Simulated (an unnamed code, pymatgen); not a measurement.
## Indexing a powder pattern

A single-phase powder gives the lines below with X-rays of λ = 0.7749 Å. It contains Zn, Co, S and O.

Calculated pattern (pymatgen): kinematic powder X-ray diffraction, neutral independent atoms without anomalous dispersion, Lorentz-polarisation factor of an unpolarised beam without monochromator, no thermal factor. In this Laue class inequivalent planes fall at the same angle; a line is named by one strong member, which may differ between radiations. Listed are lines of intensity 1 or more between 0° and 30°.

```csv
2θ (°),I
10.133,3.9
15.225,24.6
15.253,100.0
17.622,20.0
20.347,1.2
21.001,11.6
25.004,37.9
25.039,40.6
25.510,1.7
27.074,1.9
29.404,11.2
29.434,21.7
29.449,14.8
```

**Task.** Index the lines, give the cell and say what the absences tell of the space group.

A cell with hexagonal axes accounts for every line: 1/d² = 4(h² + hk + k²)/(3a²) + l²/c². Least squares over the listed lines gives 4/(3a²) = 0.104341 and 1/c² = 0.012989 Å⁻².

```
2θ (°)  1/d² obs  hkl  1/d² calc
10.133   0.05195  002    0.05196
15.225   0.11690  003    0.11690
15.253   0.11733  101    0.11733
17.622   0.15630  012    0.15630
20.347   0.20782  004    0.20782
21.001   0.22125  103    0.22124
25.004   0.31216  104    0.31216
25.039   0.31302  110    0.31302
25.510   0.32471  005    0.32472
27.074   0.36498  112    0.36498
29.404   0.42907  015    0.42906
29.434   0.42992  113    0.42992
29.449   0.43035  021    0.43035
```

Cell: a = 3.5747 Å, c = 8.7744 Å; volume 97.1 Å³.

In the true structure no condition holds for general hkl: the lattice is primitive. The space group sets no further condition on zones or rows. Absences alone leave P3, P-3, P312, P321, P3m1, P31m, P-31m, P-3m1, P6, P-6, P6/m, P622, P6mm, P-6m2, P-62m and P6/mmm; intensities must choose among them.

The lines alone don't give the cell's content. In the model, 1 formula unit of Zn2CoS2O fills the cell, 16.2 Å³ a site, density 4.62 g/cm³.

The structure behind the pattern is Zn2CoS2O in P3m1 (no. 156):

```csv
site,atom,x,y,z
1b,Zn,1/3,2/3,0.6980
1c,Zn,2/3,1/3,0.3313
1a,Co,0,0,0.9708
1c,S,2/3,1/3,0.5924
1a,S,0,0,0.2256
1b,O,1/3,2/3,0.9196
```

A made-up structure: cell and coordinates come from a PBEsol relaxation of a made-up starting structure.

Run times and hardware (Zn2CoS2O), all on 4 threads of Arm Neoverse V1, shared host:

| program | run | level | atoms | k-mesh | cutoff | wall time |
| --- | --- | --- | --- | --- | --- | --- |
| pymatgen | X-ray powder pattern | – | – | – | – | 1.8 s |
| unnamed code | cell relaxation | PBEsol, spin-polarised | 6 | 9×9×3 | 420 eV | 53 s |

[Logs are printed without paths, hosts, clocks, repeated set-up lines and the standing remarks that a program may print on its own settings, such as how far it seeks lower states.]

[A formula made up here can match a known compound.]
